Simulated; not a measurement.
# AlN in GaN: predicting the transmission of holes through a thicker layer

Set-up. Plane waves with PAW datasets, PBEsol. A layer of AlN (zinc blende 001) is set into GaN (zinc blende 001), which serves as both leads, on a net of side 3.217 Å (strains of 0.0 and +3.4 % against typed lattice constants near PBE's; against this functional's own they differ, even in sign), with spacings from relaxations of each crystal; the joins are as laid, not relaxed. T is the transmission of one spin for holes 0.15 eV into the lead's valence band (from the first grid energy with a channel), at the zone centre across the current, summed over the channels open there; d is the cell's length less the lead's stretch. The valence offset, layer less lead, is −0.74 eV between the band edges, whatever their valley.

Runs in hand:

| stack (planes) | d (Å) | T |
| --- | --- | --- |
| GaN 16 / AlN 2 | 2.11 | 1.02 |
| GaN 16 / AlN 4 | 4.19 | 0.567 |
| GaN 16 / AlN 8 | 8.36 | 0.138 |
| GaN 16 / AlN 10 | 10.44 | 0.0685 |

Q: A further stack, GaN 16 / AlN 12, has d = 12.53 Å. Fit T ∝ exp(−βd) to the rows shown and predict its T.

A: Take y = ln T: 0.02, −0.57, −1.98 and −2.68. The means are d = 6.28 Å and y = −1.30; Σ(Δd Δy) = −14.20 and Σ(Δd)² = 43.39, so the slope is −0.327 Å⁻¹ (β = 0.327 Å⁻¹). At d = 12.53 Å, y = −1.30 − 0.327 × 6.25 = −3.35, or T = 0.0351.

What the calculation gave: The run gave T = 0.0258. The prediction is 1.36 times that, too high by 36 %. Step by step the slopes are 0.28, 0.34, 0.34 and 0.47 Å⁻¹. How much of this is a real bend and how much error of the rows wasn't traced.

**Limits.** The energy is tied to a grid of 0.06 eV, and to each cell's own Fermi level, so its depth in the band drifts by up to a step between stacks, which bends ln T. Semilocal functionals make gaps too small, often by an eV or more, which enters masses, offsets and β. No spin-orbit coupling. Series are chosen for lead steps under 40 meV (30 for wells), a barrier that blocks and a steady trend in the rows shown; the data set holds 236 series of this kind, and not all pass.

Measured cost of this study's runs, whether or not they are used above (PBEsol), all on 4 threads of Arm Neoverse V2, shared host:

| run | formula | atoms | k-mesh | cutoff | runs | wall time |
| --- | --- | --- | --- | --- | --- | --- |
| cell relaxation | GaN | 4 | 8×8×6 | 420 eV | 1 | 6.3 s |
| SCF and bands | GaN | 4 | 8×8×6 | 420 eV | 1 | 3.3 s |
| cell relaxation | AlN | 4 | 8×8×6 | 420 eV | 1 | 3.3 s |
| SCF and bands | AlN | 4 | 8×8×6 | 420 eV | 1 | 1.8 s |
| SCF and transmission | AlGa8N9 | 18 | 8×8×1 | 420 eV | 1 | 20 s |
| SCF and transmission | AlGa4N5 | 20 | 8×8×1 | 420 eV | 1 | 18 s |
| SCF and transmission | AlGa2N3 | 24 | 8×8×1 | 420 eV | 1 | 25 s |
| SCF and transmission | Al5Ga8N13 | 26 | 8×8×1 | 420 eV | 1 | 39 s |
| SCF, transmission and DOS | Al3Ga4N7 | 28 | 8×8×1 | 420 eV | 2 | 33 to 36 s each |
| align-bands (post-processing) | Al3Ga4N7 | 28 | – | – | 1 | 0.07 s |
| relaxation of atoms | Al3Ga4N7 | 28 | 8×8×1 | 420 eV | 1 | 57 s |
